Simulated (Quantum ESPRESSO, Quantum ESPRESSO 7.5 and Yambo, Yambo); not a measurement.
## Diamond (Fd-3m, 2 atoms a cell): Bethe-Salpeter spectra with Yambo

Aim: the absorption spectrum of Diamond (Fd-3m, 2 atoms a cell) with electron-hole interaction, and what each part of the kernel does.

Main program and level: Quantum ESPRESSO 7.5 and Yambo 5.3.0; PBE and many-body steps on it, plane waves.

### 1. The starting structure

It takes space group Fd-3m (No. 227, cubic). Conventional cell: a = 3.567 Å, b = 3.567 Å, c = 3.567 Å, α = 90.00°, β = 90.00°, γ = 90.00°. Nearest to C lie 4 C at 1.54 Å.

The cell and positions come from the Crystallography Open Database and are kept as given unless a step says otherwise.

### 2. Empty states on the mesh, 8×8×8 mesh, 29 bands

This step: Quantum ESPRESSO 7.5; DFT, PBE, plane waves, norm-conserving pseudopotentials.

The sums over transitions need many empty states on a uniform mesh; this step solves for them.

pw.in

```
&control
  calculation = 'nscf'
  prefix = 'x'
  outdir = 'o'
  pseudo_dir = 'pseudo'
/
&system
  ibrav = 0
  nat = 2
  ntyp = 1
  ecutwfc = 74.0
  nbnd = 29
  force_symmorphic = .true.
/
&electrons
  conv_thr = 1e-9
  electron_maxstep = 80
  diago_full_acc = .true.
  diago_thr_init = 5e-6
/
ATOMIC_SPECIES
  C 12.011 C.upf
CELL_PARAMETERS angstrom
  -0.0000000000 1.7833700000 1.7833700000
  1.7833700000 -0.0000000000 1.7833700000
  1.7833700000 1.7833700000 0.0000000000
ATOMIC_POSITIONS crystal
  C 0.0000000000 0.0000000000 0.0000000000
  C 0.2500000000 0.2500000000 0.2500000000
K_POINTS automatic
  8 8 8 0 0 0
```

Launch:

```
> OMP_NUM_THREADS=1 mpirun -n 8 pw.x -nk 4 -in pw.in > pw.out
```

The program printed:

```text
Program PWSCF v.7.5 starts

     This program is part of the open-source Quantum ESPRESSO suite
     for quantum simulation of materials; please cite
         "P. Giannozzi et al., J. Phys.:Condens. Matter 21 395502 (2009);
         "P. Giannozzi et al., J. Phys.:Condens. Matter 29 465901 (2017);
         "P. Giannozzi et al., J. Chem. Phys. 152 154105 (2020);
     in publications or presentations arising from this work. More details at

     Atomic positions and unit cell read from directory:
     o/x.save/

     Message from routine setup:
[...]
k = 0.1768 0.1768-0.1768 (   821 PWs)   bands (ev):

[...]
34.0790  35.9538  35.9538  38.8541  52.5582  52.5582  56.1464  56.1464
    56.9616  58.0723  72.7373  72.7373  82.4748  83.6347  83.6347  88.5572
    88.5572  89.8818  91.0575  95.0903  96.4409

          k = 0.2652 0.2652-0.2652 (   820 PWs)   bands (ev):

     [... further k-points ...]

     highest occupied, lowest unoccupied level (ev):    13.3585   17.5486

     XML data file, pseudopotentials, collected wavefunctions

=------------------------------------------------------------------------------=
   JOB DONE.
=------------------------------------------------------------------------------=
```

Run time: 1.9 s. Hardware: 8 MPI ranks of Arm Neoverse N1, shared host; peak memory 0.05 GiB.

This step gave:

```yaml
gap: 4.190 eV
k_of_the_valence_top: 0, 0, 0
k_of_the_conduction_bottom: 0, 0.375, 0.375
least_direct_gap: 5.626 eV
k_points_computed: 29
lowest_point_of_the_top_converged_band_above_the_valence_top: 78.1825 eV
```

On this mesh the gap is 4.190 eV.

The density comes from a self-consistent run that is not shown.

### 3. Conversion and set-up

This step: Yambo 5.3.0; conversion and set-up on PBE, plane waves, norm-conserving pseudopotentials.

The states are converted to the many-body program's format and the q mesh is built.

Launch:

```
> (cd o/x.save; p2y > p2y.log; mv SAVE ../..); yambo > setup.log
```

The program printed:

```text
 Yambo, version 5.3.0

 [02] CORE Variables Setup
 =========================

  [02.01] Unit cells
  ==================

  Cell kind             :  FCC
  Atoms in the cell     :  C
  number of C  atoms    :  2

  List of atomic masses
  Mass of C     :  12.01100

  List of atomic coordinates    : [cc]
  C1       :  0.000000  0.000000  0.000000  order 1
  C2       :  1.685040  1.685040  1.685040  order 2

  Alat factors          :  3.370081  3.370081  3.370081 [a.u.]
  Direct lattice volume :  76.55102 [a.u.]
  Direct lattice vectors:  A[ 1 ]  A[ 2 ]  A[ 3 ]
[...]
Q [ 1]         [rlu]:  0.000000  0.000000  0.000000
 Q [ 2]         [rlu]: -0.21107E-16 -0.21107E-16  0.12500
 Q [ 3]         [rlu]:  0.24465E-17  0.24465E-17  0.25000
[...]
Q [ 8]         [rlu]:  0.24465E-17  0.12500      0.37500
 Q [ 9]         [rlu]:  0.26352E-18  0.12500      0.50000
 Q [10]         [rlu]:  0.84430E-16  0.12500     -0.37500
     [... 17 further rows ...]
 Q [28]         [rlu]:  0.125000 -0.500000 -0.375000
 Q [29]         [rlu]:  0.250000 -0.500000 -0.250000

  [03.01] X indexes
  =================

   [03.01.01] Sigma indexes
   ========================

 [06] Game Over & Game summary
```

### 4. Screening and self-energy, 8×8×8 mesh, 29 bands, screening to 129.3 eV

G0W0 replaces the xc potential by the self-energy, built once from these orbitals. Only a window of levels is corrected, while the sums run over the empty bands that the input names.

This step: G0W0 on PBE, plane waves, norm-conserving pseudopotentials.

gw1.in

```
HF_and_locXC
gw0
dyson
ppa
em1d
rim_cut
RandQpts= 1000000
RandGvec= 1 RL
EXXRLvcs= 74 Ry
VXCRLvcs= 296 Ry
Chimod= "HARTREE"
% BndsRnXp
 1 | 29 |
%
NGsBlkXp= 9.5 Ry
% LongDrXp
 1 | 1 | 1 |
%
% GbndRnge
 1 | 29 |
%
DysSolver= "n"
ExtendOut
PPAPntXp= 27.21138 eV
% QPkrange
 1 | 29 | 2 | 6 |
%
```

Launch:

```
> OMP_NUM_THREADS=1 mpirun -n 8 yambo -F gw1.in -J gw1 -C gw1 > gw1.log
```

The program printed:

```text
 Yambo, version 5.3.0

 [02] CORE Variables Setup
 =========================

  [... cell, symmetries and grids as in the set-up ...]

  [02.05] Energies & Occupations
  ==============================

  [X] === General ===
  [X] Electronic Temperature                        :  0.000000  0.000000 [eV K]
  [X] Bosonic    Temperature                        :  0.000000  0.000000 [eV K]
  [X] Finite Temperature mode                       : no
  [X] El. density                                   :  0.70524E+24 [cm-3]
[...]
Sx RL components                                 :   893

   QP @ state[ 1 ] K range                          :   1  29
   QP @ state[ 1 ] b range                          :   2   6
   GF energies kind                                 : Perdew, Burke & Ernzerhof(X)+Perdew, Burke & Ernzerhof(C)
   GF WF`s kind                                     : Perdew, Burke & Ernzerhof(X)+Perdew, Burke & Ernzerhof(C)
   Xs energies kind                                 : Perdew, Burke & Ernzerhof(X)+Perdew, Burke & Ernzerhof(C)
   Xs WF`s kind                                     : Perdew, Burke & Ernzerhof(X)+Perdew, Burke & Ernzerhof(C)

 [11] Game Over & Game summary
```

Numbers from this step:

```yaml
g0w0_gap_on_the_mesh: 5.393 eV
starting_gap_on_the_mesh: 4.190 eV
k_of_the_valence_top: 0, 0, 0
k_of_the_conduction_bottom: 0, 0.375, 0.375
least_direct_g0w0_gap_on_the_computed_points: 7.368 eV
```

The gap on the mesh goes from 4.19 eV to 5.39 eV, a correction of +1.20 eV.

The gap opens by 1.203 eV; the next steps shift the empty bands rigidly by 1.742 eV, the correction at the start's least direct gap.

### 5. Excitons

Optical absorption needs the electron-hole interaction, solved here in a basis of vertical transitions on the mesh.

This step: Bethe-Salpeter equation on PBE with a scissors shift, plane waves, norm-conserving pseudopotentials.

bse3.in

```
optics
bss
bse
em1s
dipoles
rim_cut
RandQpts= 1000000
RandGvec= 1 RL
Chimod= "HARTREE"
BSKmod= "SEX"
BSEmod= "resonant"
BSSmod= "d"
BSENGexx= 30 Ry
BSENGBlk= 6 Ry
% BSEQptR
 1 | 1 |
%
% BSEBands
 2 | 8 |
%
% BEnRange
 0 | 12 | eV
%
% BDmRange
 0.1 | 0.1 | eV
%
BEnSteps= 121
% BLongDir
 1 | 0 | 0 |
%
% BndsRnXs
 1 | 15 |
%
NGsBlkXs= 6 Ry
% LongDrXs
 1 | 1 | 1 |
%
% KfnQP_E
 1.742 | 1.0 | 1.0 |
%
WRbsWF
```

Launch:

```
> OMP_NUM_THREADS=1 mpirun -n 8 yambo -F bse3.in -J bse3 -C bse3 > bse3.log
```

The program printed:

```text
 Yambo, version 5.3.0

 [02] CORE Variables Setup
 =========================

  [... cell, symmetries and grids as in the set-up ...]

  [02.05] Energies & Occupations
  ==============================

  [X] === General ===
  [X] Electronic Temperature                        :  0.000000  0.000000 [eV K]
  [X] Bosonic    Temperature                        :  0.000000  0.000000 [eV K]
  [X] Finite Temperature mode                       : no
  [X] El. density                                   :  0.70524E+24 [cm-3]
  [X] Fermi Level                                   :  13.35851 [eV]

  [X] === Gaps and Widths ===
  [X] Conduction Band Min                           :  4.190043 [eV]
  [X] Valence Band Max                              :  0.000000 [eV]
  [X] Filled Bands                                  :   4
  [X] Empty Bands                                   :   5  29
  [X] Direct Gap                                    :  5.625542 [eV]
  [X] Direct Gap localized at k                     :  1
  [X] Indirect Gap                                  :  4.190043 [eV]
  [X] Indirect Gap between kpts                     :   1  18
  [X] Last valence band width                       :  8.331932 [eV]
  [X] 1st conduction band width                     :  6.494492 [eV]

 [03] Transferred momenta grid and indexing
 ==========================================

 [BZ sampling] Q-grid is User defined and/or read from the database

 IBZ Q-points                                      :  29
 BZ  Q-points                                      :   512

 K/Q-points units:
 rlu = crystal or reduced units; cc = cartesian coordinates; iku = interal k-units

 Q [ 1]         [rlu]:  0.000000  0.000000  0.000000
 Q [ 2]         [rlu]: -0.21107E-16 -0.21107E-16  0.12500
 Q [ 3]         [rlu]:  0.24465E-17  0.24465E-17  0.25000
 Q [ 4]         [rlu]: -0.17551E-17 -0.17551E-17  0.37500
 Q [ 5]         [rlu]:  0.84430E-16  0.84430E-16 -0.50000
 Q [ 6]         [rlu]: -0.73783E-17  0.12500      0.12500
 Q [ 7]         [rlu]: -0.62203E-17  0.12500      0.25000
 Q [ 8]         [rlu]:  0.24465E-17  0.12500      0.37500
 Q [ 9]         [rlu]:  0.26352E-18  0.12500      0.50000
 Q [10]         [rlu]:  0.84430E-16  0.12500     -0.37500
     [... 17 further rows ...]
 Q [28]         [rlu]:  0.125000 -0.500000 -0.375000
 Q [29]         [rlu]:  0.250000 -0.500000 -0.250000

  [03.01] X + BSE indexes
  =======================

   [03.01.01] Sigma indexes
   ========================

 [04] Coloumb potential Random Integration (RIM)
 ===============================================

  [04.01] RIM initialization
  ==========================

  * Diagonal components only detected *

  8 x (sBL volume)        :  0.050630 [a.u.]
  sBZ random points       :  1000000
  Points outside the sBZ  :   7999624
  RL volume               :  3.240325 [a.u.]
  Integrated volume       :  3.240478 [a.u.]

  [04.02] RIM integrals
  =====================

  Gamma point sphere radius             :  0.067105 [a.u.]
  Points outside the sphere             :   799635
  [Int_sBZ(q=0) 1/q^2]*(Vol_sBZ)^(-1/3) =:  7.763403
                                 should be <:  7.795600

  Summary of Coulomb integrals for non-metallic bands |Q|[au] RIM/Bare

  Q [1] 0.100000E-4 0.995870 * Q [2] 0.201827 1.065375
  Q [6] 0.233050 1.063960 * Q [12] 0.329583 1.025361
  Q [7] 0.386470 1.019334 * Q [3] 0.403655 1.016906
  Q [13] 0.466100 1.013461 * Q [11] 0.507921 1.010271
  Q [22] 0.521116 1.010384 * Q [8] 0.570854 1.008637
  Q [4] 0.605482 1.007625 * Q [14] 0.605482 1.007811
[...]
Q [27] 0.840275 1.003715 * Q [24] 0.871994 1.003414
  Q [26] 0.895046 1.003562 * Q [21] 0.932201 1.003087
  Q [28] 0.960891 1.002912 * Q [20] 0.988748 1.002677
  Q [29] 1.042232 1.002479

 [WARNING] [Xs] User bands 1-15 break level degeneracy

 [WARNING] [BS] User bands 2-8 break level degeneracy

 [05] External/Internal QP corrections
 =====================================

 [QP_apply] Action to be applied: USER defined scissor

  [05.01]  QP corrections report
[...]
[K+QP] Valence Band Max                           :  0.000000 [eV]
  [K+QP] Filled Bands                               :   4
  [K+QP] Empty Bands                                :   5  29
  [K+QP] Direct Gap                                 :  7.367542 [eV]
  [K+QP] Direct Gap localized at k                  :  1
  [K+QP] Indirect Gap                               :  5.932043 [eV]
  [K+QP] Indirect Gap between kpts                  :   1  18
  [K+QP] Last valence band width                    :  8.331932 [eV]
  [K+QP] 1st conduction band width                  :  6.494492 [eV]

  [coarse-grid] Minimum Bare Gap        [ev]:  4.190043
  [coarse-grid] Minimum Gap Correction  [ev]:  1.742000

  Eqp @ K [ 1]
   -21.4889    -0.101414E-6 -0.998609E-7   0.00000      7.36754      7.36754      7.36754      15.0713
  Eqp @ K [ 2]
  -21.05697  -2.41453  -0.65301  -0.65301   8.22708   8.22708   8.65568  15.43832
  Eqp @ K [ 3]
  -19.77448  -6.59651  -1.75079  -1.75079   9.57360   9.57360   9.93021  16.37885
  Eqp @ K [ 4]
  -17.70876 -10.68305  -2.53732  -2.53732  10.18075  10.18075  10.48538  17.21738
  Eqp @ K [ 5]
  -15.71279 -13.38687  -2.81125  -2.81125  10.25933  10.25933  10.63704  17.45625
  Eqp @ K [ 6]
  -20.91323  -1.72728  -1.72728  -1.32479   6.96138   9.58402   9.58402  15.06951
  Eqp @ K [ 7]
  -19.91451  -5.09272  -2.88111  -2.03420   7.62216  11.12033  11.20459  14.64225
  Eqp @ K [ 8]
  -18.10306  -9.12339  -3.53253  -3.20397   8.79894  11.85719  11.88074  15.26392
  Eqp @ K [ 9]
  -15.76985 -12.56615  -4.15872  -3.53525   9.41666  11.61264  12.06697  16.94612

 [06] Dipoles
 ============

  [06.01] Setup: observables and procedures
  =========================================

  [WARNING] [r,Vnl^pseudo] included in position and velocity dipoles.

  [WARNING] In case H contains other non local terms, these are neglected

 [07] Static Dielectric Matrix
 =============================

 [SLK-Inversion]  Pools        :  2
 [SLK-Inversion]  BLACS grid   :  2  2

 [WR./bse3//ndb.em1s]------------------------------------------------------------
  Brillouin Zone Q/K grids (IBZ/BZ)                :    29   512    29   512
  RL vectors                                       :  1211 [WF]
  Coulomb cutoff potential                         : none
  Electronic Temperature                           :  0.000000 [K]
  Bosonic    Temperature                           :  0.000000 [K]
  Static diel. fun.  energies                      : Perdew, Burke & Ernzerhof(X)+Perdew, Burke & Ernzerhof(C)
  wavefunctions                                    : Perdew, Burke & Ernzerhof(X)+Perdew, Burke & Ernzerhof(C)
  Global Gauge                                     : length
  X matrix size                                    :  27
  X band range                                     :   1  15
  X e/h energy range                               : -1.000000 -1.000000 [eV]
  X Time ordering                                  : T
  X Hxc Kernel                                     : HARTREE
  X Drude frequency                                :  0.000000  0.000000
  X poles                                          :  100.0000 [o/o]
  RL vectors in the sum                            :  1211
  [r,Vnl] included                                 : yes
  Field direction                                  :  0.577350E-5  0.577350E-5  0.577350E-5
  BZ energy Double Grid                            : no
  BZ energy DbGd points                            : 0
  BZ Q point size factor                           : -1.000000
  X Optical Averaged directions                    : none

 [08] Bethe Salpeter Equation driver
 ===================================

  [08.01] Bethe Salpeter Equation @q1
  ===================================

   [08.01.01] Transition pre-analysis @q1
   ======================================

   [08.01.02] Transition Groups build-up @q1
   =========================================

   [BSK] Transition groups (total):  116
   [BSK] Size (resonant):   6144
   [BSK]         (total):   6144
   [BSK] N. of matrices :  1

   [08.01.03] Loading Dipoles @q1
   ==============================

   [08.01.04] Independent Particles properties @q1
   ===============================================

   ==========================================================

   [BSE] Exchange components :  229
   [BSE] Correlation components :   27  229

    [08.01.05.01] Screened interaction header I/O
    =============================================

    [08.01.05.02] Main kernel loop
    ==============================

    [08.01.05.03] Wave-Function Phases
    ==================================

    [BSE] WF phases found       :  74.48686 [o/o]

   [08.01.06] BSE solver(s) @q1
   ============================

   [SLK-Digonalization]  Pools        :  2
   [SLK-Digonalization]  BLACS grid   :  2  2

   [08.01.07] Diago Solver @q1
   ===========================

 [11] Game Over & Game summary
```

This step gave:

```
transitions in the window                                      : 6144
direct gap of the transition levels                            : 7.368 eV
lowest state                                                   : 7.008 eV
first strong exciton (over a fiftieth of the strongest listed) : 7.010 eV
binding of the lowest state below the direct gap               : 0.3600 eV
Coulomb term of one mesh cell                                  : 0.3931 eV
```

The binding is 0.92 times the screened Coulomb term of one mesh cell (0.39 eV), so it is not shown settled.

The lowest state lies at 7.008 eV, 0.360 eV under the direct gap.

Lines within 3 meV are set at the lowest of them, and the highest group, which the list may cut short, is left out. Lines of the exciton spectrum (strongest = 100):

```csv
position (eV),lines merged,"strength, relative"
7.008,6,32
7.016,2,0.0
7.031,1,0.0
7.926,2,0.0
7.936,3,0.0
7.955,1,0.0
8.287,3,100
8.294,3,0.0
```

Field along x; broadening 0.1 eV; transition window only. Limits: finite bands, cutoff and mesh; exciton not shown settled in the k mesh. ε₂ against photon energy; read off at these points:

```csv
photon energy (eV),BSE,no electron-hole interaction
0.00,0.0216,0.0162
0.30,0.0229,0.0170
0.60,0.0244,0.0179
1.00,0.0265,0.0193
1.30,0.0283,0.0204
1.60,0.0304,0.0217
1.90,0.0326,0.0230
2.30,0.0361,0.0251
2.60,0.0391,0.0268
2.90,0.0425,0.0288
3.20,0.0465,0.0310
3.60,0.0528,0.0344
3.90,0.0586,0.0374
4.20,0.0655,0.0409
4.50,0.0739,0.0451
4.90,0.0887,0.0519
5.20,0.104,0.0585
5.50,0.125,0.0668
5.80,0.156,0.0781
6.20,0.239,0.102
6.50,0.413,0.134
6.80,1.41,0.210
7.10,3.86,0.560
7.50,0.809,1.46
7.80,1.25,0.430
8.10,5.12,0.483
8.30,21.0,0.755
8.40,12.1,1.09
8.80,4.36,7.31
9.10,3.69,3.12
9.40,3.27,3.96
9.70,3.66,2.65
10.00,20.4,1.26
10.10,14.8,1.56
10.40,9.91,7.57
10.70,8.28,7.50
10.90,19.2,4.64
11.00,15.0,3.90
11.30,30.0,9.04
11.40,18.5,6.43
11.70,19.7,13.0
11.80,36.1,14.4
12.00,20.5,6.80
```

The program warns that the window of bands cuts a degenerate level, which breaks the symmetry of states and spectrum.

(Continued in part 2 of 4.)

[Paths, hosts, dates, memory and timing lines, banners, echoed tables and standing remarks are left out of the program output.]

[Logs are printed without paths, hosts, clocks, repeated set-up lines and the standing remarks that a program may print on its own settings, such as how far it seeks lower states.]

[Runs of the session that timed out or met a known fault of the program may be left out.]

[Hosts, paths, dates, database ids (printed as entryN), source tags and the programs' standing remarks are cut or masked in the printed files.]
